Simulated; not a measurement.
# La on V(100): change of the work function, part 3 of 6

How does La on the hollow site change the work function of V(100) as the layer fills?

Plane-wave DFT, PBE, built-in PAW (the session's first sound run).

So far, work function, upper face (eV): step 2 (the clean slab) 3.71; step 3 (21 atoms, coverage 0.25 ML, cell 2x2) 2.56.

**4. The covered slab, coverage 0.5 ML**

System of this step: LaV10 (La/V(100)). The cell holds 22 atoms: 20 V and 2 La. Cell: a = 6.040 Å, b = 6.040 Å, c = 26.895 Å, α = 90.0°, β = 90.0°, γ = 90.0°. Vacuum lies along c.

Another coverage, to see how the dipoles act on each other as their distance changes.

The input, input.yaml:

```yaml
crystal:
  lattice:
    - [6.04, 0.0, 0.0]
    - [0.0, 6.04, 0.0]
    - [0.0, 0.0, 26.8946286773]
  atoms:
    - { symbol: V, position: [0.0, 0.0, 0.3346393106] }
    - { symbol: V, position: [0.25, 0.25, 0.3907843506] }
    - { symbol: V, position: [0.0, 0.0, 0.4452751376] }
    - { symbol: V, position: [0.25, 0.25, 0.5020055395] }
    - { symbol: V, position: [0.0, 0.0, 0.5493893447] }
    - { symbol: V, position: [0.0, 0.5, 0.3346393106] }
    - { symbol: V, position: [0.25, 0.75, 0.3907843506] }
    - { symbol: V, position: [0.0, 0.5, 0.4452751376] }
    - { symbol: V, position: [0.25, 0.75, 0.5020055395] }
    - { symbol: V, position: [0.0, 0.5, 0.5493893447] }
    - { symbol: V, position: [0.5, 0.0, 0.3346393106] }
    - { symbol: V, position: [0.75, 0.25, 0.3907843506] }
    - { symbol: V, position: [0.5, 0.0, 0.4452751376] }
    - { symbol: V, position: [0.75, 0.25, 0.5020055395] }
    - { symbol: V, position: [0.5, 0.0, 0.5493893447] }
    - { symbol: V, position: [0.5, 0.5, 0.3346393106] }
    - { symbol: V, position: [0.75, 0.75, 0.3907843506] }
    - { symbol: V, position: [0.5, 0.5, 0.4452751376] }
    - { symbol: V, position: [0.75, 0.75, 0.5020055395] }
    - { symbol: V, position: [0.5, 0.5, 0.5493893447] }
    - { symbol: La, position: [0.25, 0.25, 0.6653606894] }
    - { symbol: La, position: [0.75, 0.75, 0.6653606894] }
kpoints:
  mp_grid: { grid: [5, 5, 1] }
hamiltonian:
  xc: pbe
scf:
  occupations: { method: fermi_dirac, width: 0.1 }
  convergence: { dr2_threshold: 1.0e-08 }
efield:
  axis: 3
  dipole_correction: true
  ramp_position: 0.97
  ramp_width: 0.06
relax:
  f_tol: 0.02
  max_steps: 60
  constraints: [{ sites: [0, 1, 5, 6, 10, 11, 15, 16] }]
output:
  bader: true
  dos: { projected: true, e_range: [-8, 4] }
  write_potential: true
  write_density: true
  volumetric_format: npy
```

Launch:

```
$ dft run input.yaml --threads 4 --pin off --max-ram 12288MiB --backend cpu --events-out ev --progress --plain --runs-dir out
```

Numbers of over 12 decimals in the logs are rounded to 6 here.

What it wrote:

```text
[...]
Crystal: 22 atoms, lattice volume = 981.159 Å³
Basis set: ecut = 420 eV, 19205 PW (Γ), exchange–correlation on 90×90×360 points (8 copies of the dense FFT grid, shifted against one another)
Bands: 170, of which v1, the nominal top of the filled ones, is band 141 counted from 1 (140 counted from 0)
Symmetry: 16 space group operations
[...]
k-points: 6 of 25
[...]
SCF iter   1: F=—  HF=-70737.037155 eV  |F-HF|=—  |Δ(HF+E_count)|=         —  Δρ=2.00e-2  dr2=9.61e1  ethr=1.77e-3  p=0.264 e·Å  D=4.87e-2 V/Å  ΔV_dip=-1.31 eV  dr2_dipole=5.03e1  V_vac-E_F(+/−)=2.64/3.95 eV  ⟨swp⟩=9.3  Hψ=10134  notcnv=0
[...]
automatic band count: the SCF goes on with 199 bands, as 170 were too few: the levels above may hold too much charge
[...]
SCF iter   2: F=—  HF=-70736.694657 eV  |F-HF|=—  |Δ(HF+E_count)|=   3.42e-1  Δρ=2.61e-2  dr2=9.15e0  ethr=1.77e-3  p=0.178 e·Å  D=3.28e-2 V/Å  ΔV_dip=-0.88 eV  dr2_dipole=5.28e-1  V_vac-E_F(+/−)=2.92/3.80 eV  ⟨swp⟩=3.3  Hψ=1849  notcnv=1
[...]
SCF iter  14: F=-70736.364933 eV  HF=-70736.364933 eV  |F-HF|=3.96e-9  |Δ(HF+E_count)|=   1.57e-8  Δρ=4.64e-7  dr2=3.91e-9  ethr=3.55e-12  p=0.192 e·Å  D=3.54e-2 V/Å  ΔV_dip=-0.95 eV  dr2_dipole=1.12e-9  V_vac-E_F(+/−)=2.88/3.83 eV  ⟨swp⟩=10.5  Hψ=6805  notcnv=0
SCF 1 converged in 14 iterations: F = -70736.364933 eV  dr2 = 3.91e-9
[...]
relax step   1: F+E_penalty+E_count = -70736.36493295 eV  Δ(F+E_penalty+E_count) = +0.000e0 eV  max|allowed force component| = 1.140e0 eV/Å  Δτ_max = 0.0000 Å  (14 SCF iters, accepted)
Bands: 199, of which v1, the nominal top of the filled ones, is band 141 counted from 1 (140 counted from 0)
[...]
SCF iter  12: F=-70736.890318 eV  HF=-70736.890318 eV  |F-HF|=1.89e-10  |Δ(HF+E_count)|=   8.63e-9  Δρ=3.57e-7  dr2=1.80e-9  ethr=3.55e-12  p=0.203 e·Å  D=3.75e-2 V/Å  ΔV_dip=-1.01 eV  dr2_dipole=4.13e-12  V_vac-E_F(+/−)=2.82/3.83 eV  ⟨swp⟩=9.7  Hψ=6841  notcnv=0
SCF 2 converged in 12 iterations: F = -70736.890318 eV  dr2 = 1.80e-9
relax step   2: F+E_penalty+E_count = -70736.89031775 eV  Δ(F+E_penalty+E_count) = -5.254e-1 eV  max|allowed force component| = 1.157e0 eV/Å  Δτ_max = 0.1949 Å  (12 SCF iters, accepted)
SCF iter   1: F=—  HF=-70737.765488 eV  |F-HF|=—  |Δ(HF+E_count)|=         —  Δρ=1.52e-2  dr2=1.75e1  ethr=3.10e-3  p=0.203 e·Å  D=3.75e-2 V/Å  ΔV_dip=-1.01 eV  dr2_dipole=3.07e0  V_vac-E_F(+/−)=2.87/3.87 eV  ⟨swp⟩=3.7  Hψ=2843  notcnv=0
[...]
SCF iter  12: F=-70737.407021 eV  HF=-70737.407021 eV  |F-HF|=2.28e-9  |Δ(HF+E_count)|=   2.85e-8  Δρ=5.18e-7  dr2=4.48e-9  ethr=3.55e-12  p=0.224 e·Å  D=4.12e-2 V/Å  ΔV_dip=-1.11 eV  dr2_dipole=4.97e-10  V_vac-E_F(+/−)=2.72/3.83 eV  ⟨swp⟩=10.0  Hψ=6787  notcnv=0
SCF 3 converged in 12 iterations: F = -70737.407021 eV  dr2 = 4.48e-9
[...]
relax step   3: F+E_penalty+E_count = -70737.40702139 eV  Δ(F+E_penalty+E_count) = -5.167e-1 eV  max|allowed force component| = 1.074e0 eV/Å  Δτ_max = 0.1945 Å  (12 SCF iters, accepted)
[...]
relax step   4: F+E_penalty+E_count = -70737.82802860 eV  Δ(F+E_penalty+E_count) = -4.210e-1 eV  max|allowed force component| = 8.336e-1 eV/Å  Δτ_max = 0.1950 Å  (12 SCF iters, accepted)
[...]
relax step   5: F+E_penalty+E_count = -70738.06203463 eV  Δ(F+E_penalty+E_count) = -2.340e-1 eV  max|allowed force component| = 5.497e-1 eV/Å  Δτ_max = 0.2000 Å  (11 SCF iters, accepted)
[...]
relax step   6: F+E_penalty+E_count = -70738.14370838 eV  Δ(F+E_penalty+E_count) = -8.167e-2 eV  max|allowed force component| = 2.255e-1 eV/Å  Δτ_max = 0.1961 Å  (11 SCF iters, accepted)
[...]
relax step   7: F+E_penalty+E_count = -70738.16669693 eV  Δ(F+E_penalty+E_count) = -2.299e-2 eV  max|allowed force component| = 6.159e-2 eV/Å  Δτ_max = 0.0559 Å  (10 SCF iters, accepted)
SCF iter   1: F=—  HF=-70738.172945 eV  |F-HF|=—  |Δ(HF+E_count)|=         —  Δρ=1.94e-3  dr2=2.75e-1  ethr=2.07e-3  p=0.254 e·Å  D=4.68e-2 V/Å  ΔV_dip=-1.26 eV  dr2_dipole=4.18e-2  V_vac-E_F(+/−)=2.57/3.83 eV  ⟨swp⟩=2.0  Hψ=1630  notcnv=0
[...]
SCF iter   9: F=-70738.168020 eV  HF=-70738.168020 eV  |F-HF|=6.46e-9  |Δ(HF+E_count)|=   1.20e-7  Δρ=4.52e-7  dr2=2.39e-9  ethr=3.55e-12  p=0.254 e·Å  D=4.69e-2 V/Å  ΔV_dip=-1.26 eV  dr2_dipole=6.52e-11  V_vac-E_F(+/−)=2.57/3.83 eV  ⟨swp⟩=11.0  Hψ=7626  notcnv=0
SCF 8 converged in 9 iterations: F = -70738.168020 eV  dr2 = 2.39e-9
relax step   8: F+E_penalty+E_count = -70738.16802000 eV  Δ(F+E_penalty+E_count) = -1.323e-3 eV  max|allowed force component| = 4.722e-3 eV/Å  Δτ_max = 0.0116 Å  (9 SCF iters, accepted)
[...]
SCF converged after 9 iterations
Free energy (F): -70738.168020 eV
[...]
Internal energy: -70737.011426 eV  (E = F + TS)
E sigma→0 (E₀):  -70737.589723 eV
Entropy (-TS):   -1.156594 eV (-52.572 meV/atom)
Fermi energy:    3.477573 eV
Dipole field:    D = 0.046895 V/Å  (p = 0.254276 e·Å, saw-weighted, corrected)
Work function:   Φ+ = 2.5704 eV   Φ− = 3.8317 eV
[...]
--- Forces (eV/Å), atoms counted from 1 ---
  atom   1  V      0.00000000    -0.00000000     1.21430260
  atom   2  V     -0.00000000    -0.00000000    -1.15657130
  atom   3  V     -0.00000000     0.00000000     0.00136390
  atom   4  V      0.00000000     0.00000000     0.00472151
  atom   5  V     -0.00000000    -0.00000000    -0.00312872
  atom   6  V      0.00000000    -0.00000000     1.21430260
  atom   7  V     -0.00000000    -0.00000000    -1.27959569
  atom   8  V      0.00000000     0.00000000     0.00136390
  atom   9  V      0.00000000    -0.00000000     0.00396477
  atom  10  V      0.00000000    -0.00000000    -0.00312872
  atom  11  V      0.00000000     0.00000000     1.21430260
  atom  12  V     -0.00000000    -0.00000000    -1.27959569
  atom  13  V      0.00000000     0.00000000     0.00136390
  atom  14  V      0.00000000    -0.00000000     0.00396477
  atom  15  V      0.00000000    -0.00000000    -0.00312872
  atom  16  V      0.00000000    -0.00000000     1.21430260
  atom  17  V     -0.00000000    -0.00000000    -1.15657130
  atom  18  V     -0.00000000     0.00000000     0.00136390
  atom  19  V      0.00000000     0.00000000     0.00472151
  atom  20  V     -0.00000000    -0.00000000    -0.00312872
  atom  21  La     0.00000000     0.00000000     0.00242035
  atom  22  La     0.00000000    -0.00000000     0.00242035
  max |Σ_I F_I| component: 3.04e-5 eV/Å
--- Band table (eV; the first three rows and the last of 6) ---
  k-point 0: bands = [... 137 lower, 3.4777, 3.6316, 3.7154, 3.7210, 3.7210, 3.8594, 3.8743, 3.8743, ... 54 higher]
  k-point 1: bands = [... 137 lower, 3.4000, 3.4148, 3.5376, 3.6441, 3.7503, 3.7922, 3.8151, 3.8831, ... 54 higher]
  k-point 2: bands = [... 137 lower, 3.3777, 3.4046, 3.4351, 3.5010, 3.5434, 3.5498, 3.5702, 3.6561, ... 54 higher]
  k-point 5: bands = [... 137 lower, 2.9778, 3.0094, 3.0510, 3.0784, 3.3184, 3.3201, 3.4727, 3.4991, ... 54 higher]
--- Relaxed structure (8 steps of the walk, 8 accepted, 0 SCFs on fresh bases) ---
  F+E_penalty+E_count = -70738.16802000 eV   max|allowed force component| = 4.722e-3 eV/Å
  atoms:
    - { symbol: V, position: [0.0, 0.0, 0.334639] }
    - { symbol: V, position: [0.250000, 0.250000, 0.3907843506] }
    - { symbol: V, position: [-2.486983972049477e-19, 0, 0.444988] }
    - { symbol: V, position: [0.250000, 0.250000, 0.504568] }
    - { symbol: V, position: [6.623932459515489e-19, 0, 0.550155] }
    - { symbol: V, position: [0.0, 0.500000, 0.334639] }
    - { symbol: V, position: [0.250000, 0.75, 0.3907843506] }
    - { symbol: V, position: [-2.4869839720494795e-19, 0.500000, 0.444988] }
    - { symbol: V, position: [0.250000, 0.75, 0.500188] }
    - { symbol: V, position: [6.623932459515491e-19, 0.500000, 0.550155] }
    - { symbol: V, position: [0.500000, 0.0, 0.334639] }
    - { symbol: V, position: [0.75, 0.250000, 0.3907843506] }
    - { symbol: V, position: [0.500000, 0, 0.444988] }
    - { symbol: V, position: [0.75, 0.250000, 0.500188] }
    - { symbol: V, position: [0.500000, 0, 0.550155] }
    - { symbol: V, position: [0.500000, 0.500000, 0.334639] }
    - { symbol: V, position: [0.75, 0.75, 0.3907843506] }
    - { symbol: V, position: [0.500000, 0.500000, 0.444988] }
    - { symbol: V, position: [0.75, 0.75, 0.504568] }
    - { symbol: V, position: [0.500000, 0.500000, 0.550155] }
    - { symbol: La, position: [0.250000, 0.250000, 0.629349] }
    - { symbol: La, position: [0.75, 0.75, 0.629349] }
--- Bader charges: 22 sites ---
  site symbol  charge [e]  shift [e]
     0      V     -0.0798     0.0002
     1      V     -0.0023     0.0008
     2      V      0.1333     0.0012
     3      V      0.0063     0.0009
     4      V     -0.2644     0.0003
     5      V     -0.0799     0.0002
     6      V      0.0289     0.0003
     7      V      0.1333     0.0012
     8      V      0.0076     0.0013
     9      V     -0.2644     0.0003
    10      V     -0.0799     0.0002
    11      V      0.0289     0.0003
    12      V      0.1334     0.0012
    13      V      0.0076     0.0013
    14      V     -0.2644     0.0003
    15      V     -0.0799     0.0002
    16      V     -0.0024     0.0008
    17      V      0.1333     0.0012
    18      V      0.0063     0.0009
    19      V     -0.2644     0.0003
    20     La      0.3813     0.0000
    21     La      0.3813     0.0000
  estimated error of the sums over rays = 1.2e-3 e
```

Elapsed: 7.9 min, on 4 threads of Arm Neoverse V1, shared host; peak memory 4.3 GiB.

Step by step:

```csv
step,energy less that of the first step (eV),largest force component (eV/Å)
1,0.0000,1.1401
2,-0.5254,1.1571
3,-1.0421,1.0737
4,-1.4631,0.8336
5,-1.6971,0.5497
6,-1.7788,0.2255
7,-1.8018,0.0616
8,-1.8031,0.0047
```

The run keeps the 16 symmetry operations that it works with, so distortions that break them were not tested.

The atoms that moved most (Å):

```csv
atom,dx,dy,dz,length
La21,0.000,0.000,-0.969,0.969
La22,0.000,0.000,-0.969,0.969
V4,0.000,0.000,0.069,0.069
V19,0.000,0.000,0.069,0.069
V14,0.000,0.000,-0.049,0.049
V9,0.000,0.000,-0.049,0.049
V10,0.000,0.000,0.021,0.021
V5,0.000,0.000,0.021,0.021
```

Final coordinates:

```cif
data_structure
_symmetry_space_group_name_H-M 'P 1'
_symmetry_Int_Tables_number 1
_cell_length_a 6.0400
_cell_length_b 6.0400
_cell_length_c 26.8946
_cell_angle_alpha 90.000
_cell_angle_beta 90.000
_cell_angle_gamma 90.000
_cell_volume 981.16
loop_
_atom_site_label
_atom_site_type_symbol
_atom_site_fract_x
_atom_site_fract_y
_atom_site_fract_z
_atom_site_occupancy
V1 V 0.00000 0.00000 0.33464 1
V2 V 0.25000 0.25000 0.39078 1
V3 V 0.00000 0.00000 0.44499 1
V4 V 0.25000 0.25000 0.50457 1
V5 V 0.00000 0.00000 0.55016 1
V6 V 0.00000 0.50000 0.33464 1
V7 V 0.25000 0.75000 0.39078 1
V8 V 0.00000 0.50000 0.44499 1
V9 V 0.25000 0.75000 0.50019 1
V10 V 0.00000 0.50000 0.55016 1
V11 V 0.50000 0.00000 0.33464 1
V12 V 0.75000 0.25000 0.39078 1
V13 V 0.50000 0.00000 0.44499 1
V14 V 0.75000 0.25000 0.50019 1
V15 V 0.50000 0.00000 0.55016 1
V16 V 0.50000 0.50000 0.33464 1
V17 V 0.75000 0.75000 0.39078 1
V18 V 0.50000 0.50000 0.44499 1
V19 V 0.75000 0.75000 0.50457 1
V20 V 0.50000 0.50000 0.55016 1
La21 La 0.25000 0.25000 0.62935 1
La22 La 0.75000 0.75000 0.62935 1
```

This step gave:

```yaml
energy_at_zero_smearing: -70737.5897 eV
work_function_upper_face: 2.570 eV
work_function_lower_face: 3.832 eV
dipole_along_the_normal: 0.2543 e·Å
step_between_the_vacuum_levels: -1.261 eV
```

Running mean over 1.51 Å of the planar mean; the ramp of the sawtooth is left out. The electron's electrostatic potential energy less the Fermi level by z:

z (Å), electron's electrostatic potential energy less the Fermi level (eV) and a bar from the least value:
```
        4       3.83 ##############################
        5       3.82 ##############################
        6       3.74 ##############################
        7       3.13 ############################
        8      -1.28 ##################
        9      -7.41 ####
       10      -7.83 ###
       11      -8.16 ###
       12      -7.93 ###
       13      -7.75 ####
       14      -9.37 
       15      -7.17 #####
       16      -3.97 ############
       17      -6.08 #######
       18      -1.66 ##################
       19       1.84 #########################
       20       2.44 ###########################
       21       2.55 ###########################
       22       2.57 ###########################
       23       2.57 ###########################
```

The density of states has structure finer than the step of the table below, so its rows give means over 0.25 eV, whole bins alone (the curve runs from -8 to 1.98 eV). Peaks (eV: height): -1.260: 74.0, -0.960: 75.1, 0.240: 71.9, 1.500: 89.9, 1.620: 67.1, 1.770: 118, 1.830: 121.

Table of density of states by energy, zero at the Fermi level; means over each step:

```csv
energy (eV),density of states (states/eV a cell)
-6.50,0
-6.25,0.0381
-6.00,1.25
-5.75,1.30
-5.50,1.87
-5.25,1.91
-5.00,0.948
-4.75,1.23
-4.50,4.97
-4.25,1.94
-4.00,6.47
-3.75,2.48
-3.50,7.84
-3.25,5.58
-3.00,16.1
-2.75,20.7
-2.50,24.0
-2.25,30.7
-2.00,26.8
-1.75,21.5
-1.50,23.3
-1.25,37.1
-1.00,45.0
-0.75,44.1
-0.50,37.8
-0.25,35.9
0.00,31.7
0.25,41.2
0.50,39.5
0.75,23.7
1.00,31.3
1.25,27.3
1.50,55.6
1.75,79.6
```

Projected DOS per atom over height of the atomic layer and energy from the Fermi level. Layers: V4 V4 V4 V4 V4 La2 from below.

Ten even steps from '0' (0.0 states/eV) to '9' (21.8 states/eV), each cell a mean:
```
000009
100002
000001
100001
000001
000000
000000
000000
000000
000000
000000
000000
000000
000000
000000
000000
000000
000000
000000
000000
000000
000000
```
Columns: height of the atomic layer (Å) from 9 to 16.9 (not evenly spaced); rows upwards: energy from the Fermi level (eV) from -7.96 to 1.95.

The relaxation took 8 steps and lowered the energy by 1.8 eV; the largest force on the free atoms ends at 0.0047 eV/Å.

The covered face has 2.57 eV, -1.14 eV against the clean one; the bare back face has moved by -0.00 eV, a measure of how thin the slab is.

**5. Work function against coverage**

This step: plane-wave DFT, PBE, built-in PAW; work function against coverage.

The runs are now put side by side.

This step gave:

- work function of the clean face: 3.712 eV
- largest change of the work function: -1.155 eV

Table of work function of the covered face by coverage:

```csv
coverage (adsorbates/nm²),work function of the covered face (eV)
0.00,3.71
2.74,2.56
5.48,2.57
```

The dipole per adsorbate comes from the change of the cell's dipole. Coverage, by row:

```csv
coverage (1/nm²),coverage (ML),work function (eV),change (eV),"dipole per adsorbate, positive end outwards (debye)",mean height of the added atoms over the highest substrate atom (Å)
2.741,0.25,2.557,-1.155,1.119,1.997
5.482,0.5,2.57,-1.142,0.552,2.13
```

**6. The 0.25 ML cell at another level of theory, cutoff 1496.63 eV, functional PBE**

This step: plane-wave DFT, PBE, norm-conserving.

System of this step: LaV20 (La/V(100)). The cell holds 21 atoms: 20 V and 1 La. Cell: a = 6.040 Å, b = 6.040 Å, c = 26.895 Å, α = 90.0°, β = 90.0°, γ = 90.0°. Vacuum lies along c.

The geometry is kept and the functional is PBE; other changes against the main runs: norm-conserving files and cutoff 420 → 1496.63.

The input, input.yaml:

```yaml
crystal:
  lattice:
    - [6.04, 0.0, 0.0]
    - [0.0, 6.04, 0.0]
    - [0.0, 0.0, 26.8946286773]
  atoms:
    - { symbol: V, position: [0.0, 0.0, 0.3346393106] }
    - { symbol: V, position: [0.25, 0.25, 0.3907843506] }
    - { symbol: V, position: [0.0020476862, 0.0020476862, 0.4448333754] }
    - { symbol: V, position: [0.25, 0.25, 0.5063677599] }
    - { symbol: V, position: [-0.0120111663, -0.0120111663, 0.5499994847] }
    - { symbol: V, position: [0.0, 0.5, 0.3346393106] }
    - { symbol: V, position: [0.25, 0.75, 0.3907843506] }
    - { symbol: V, position: [0.0020476862, 0.4979523138, 0.4448333754] }
    - { symbol: V, position: [0.25, 0.75, 0.5009443935] }
    - { symbol: V, position: [-0.0120111663, 0.5120111663, 0.5499994847] }
    - { symbol: V, position: [0.5, 0.0, 0.3346393106] }
    - { symbol: V, position: [0.75, 0.25, 0.3907843506] }
    - { symbol: V, position: [0.4979523138, 0.0020476862, 0.4448333754] }
    - { symbol: V, position: [0.75, 0.25, 0.5009443935] }
    - { symbol: V, position: [0.5120111663, -0.0120111663, 0.5499994847] }
    - { symbol: V, position: [0.5, 0.5, 0.3346393106] }
    - { symbol: V, position: [0.75, 0.75, 0.3907843506] }
    - { symbol: V, position: [0.4979523138, 0.4979523138, 0.4448333754] }
    - { symbol: V, position: [0.75, 0.75, 0.5001517221] }
    - { symbol: V, position: [0.5120111663, 0.5120111663, 0.5499994847] }
    - { symbol: La, position: [0.25, 0.25, 0.6242566513] }
kpoints:
  mp_grid: { grid: [5, 5, 1] }
hamiltonian:
  xc: pbe
  pseudopotentials: { kind: nc }
scf:
  occupations: { method: fermi_dirac, width: 0.1 }
  convergence: { dr2_threshold: 1.0e-08 }
efield:
  axis: 3
  dipole_correction: true
  ramp_position: 0.97
  ramp_width: 0.06
output:
  write_potential: true
  write_density: true
  volumetric_format: npy
```

What it wrote:

```text
[...]
Crystal: 21 atoms, lattice volume = 981.159 Å³
Basis set: ecut = 1496.626244 eV, 128841 PW (Γ)
Bands: 163, of which v1, the nominal top of the filled ones, is band 136 counted from 1 (135 counted from 0)
Symmetry: 8 space group operations
[...]
k-points: 6 of 25
[...]
SCF iter   1: F=—  HF=-42769.624608 eV  |F-HF|=—  |Δ(HF+E_count)|=         —  Δρ=8.70e-2  dr2=5.22e2  ethr=3.10e-3  p=-0.000 e·Å  D=-8.72e-9 V/Å  ΔV_dip=0.00 eV  dr2_dipole=2.53e0  V_vac-E_F(+/−)=9.02/9.02 eV  ⟨swp⟩=16.7  Hψ=6947  notcnv=0
[...]
SCF iter  22: F=-42735.312213 eV  HF=-42735.312213 eV  |F-HF|=6.11e-9  |Δ(HF+E_count)|=   4.93e-8  Δρ=6.62e-7  dr2=6.91e-9  ethr=3.69e-12  p=0.256 e·Å  D=4.73e-2 V/Å  ΔV_dip=-1.27 eV  dr2_dipole=2.52e-11  V_vac-E_F(+/−)=2.56/3.83 eV  ⟨swp⟩=50.3  Hψ=10833  notcnv=0
SCF 1 converged in 22 iterations: F = -42735.312213 eV  dr2 = 6.91e-9
[...]
SCF converged after 22 iterations
Free energy (F): -42735.312213 eV
[...]
Internal energy: -42734.270457 eV  (E = F + TS)
E sigma→0 (E₀):  -42734.791335 eV
Entropy (-TS):   -1.041756 eV (-49.607 meV/atom)
Fermi energy:    2.974070 eV
Dipole field:    D = 0.047275 V/Å  (p = 0.256338 e·Å, saw-weighted, corrected)
Work function:   Φ+ = 2.5632 eV   Φ− = 3.8346 eV
[...]
--- Band table (eV; the first three rows and the last of 6) ---
  k-point 0: bands = [... 132 lower, 2.9773, 3.1803, 3.1973, 3.2200, 3.2200, 3.3599, 3.3599, 3.3688, ... 23 higher]
  k-point 1: bands = [... 132 lower, 2.9043, 2.9176, 3.0184, 3.1528, 3.2959, 3.3012, 3.3158, 3.3983, ... 23 higher]
  k-point 2: bands = [... 132 lower, 2.8054, 2.9020, 2.9156, 2.9760, 3.0706, 3.0746, 3.1266, 3.2148, ... 23 higher]
  k-point 5: bands = [... 132 lower, 2.4836, 2.5122, 2.5476, 2.7934, 2.9141, 3.0050, 3.0824, 3.0884, ... 23 higher]
```

Wall time 20 min (4 threads); peak memory 9.3 GiB.

This step gave:

* energy at zero smearing: -42734.7913 eV
* work function, upper face: 2.563 eV
* work function, lower face: 3.835 eV
* dipole along the normal: 0.2563 e·Å
* step between the vacuum levels: -1.271 eV

The work function comes to 2.56 eV, +0.01 eV from the first level.

[end of part 3 of 6]

[Logs are printed without paths, hosts, clocks, repeated set-up lines and the standing remarks that a program may print on its own settings, such as how far it seeks lower states.]

[Hosts, paths, dates, database ids (printed as entryN), source tags and the programs' standing remarks are cut or masked in the printed files.]

[Maps of the electrostatic potential energy from the program leave out the sawtooth potential of an applied field or a dipole correction, so their vacuum need not be flat; planar profiles and work functions include it.]

[The density of states shown here was stored with 400 of the rows of the run's finer table, so its peaks can read low, often by over a quarter, or be missed, and its means over a window can be off by a tenth or more.]
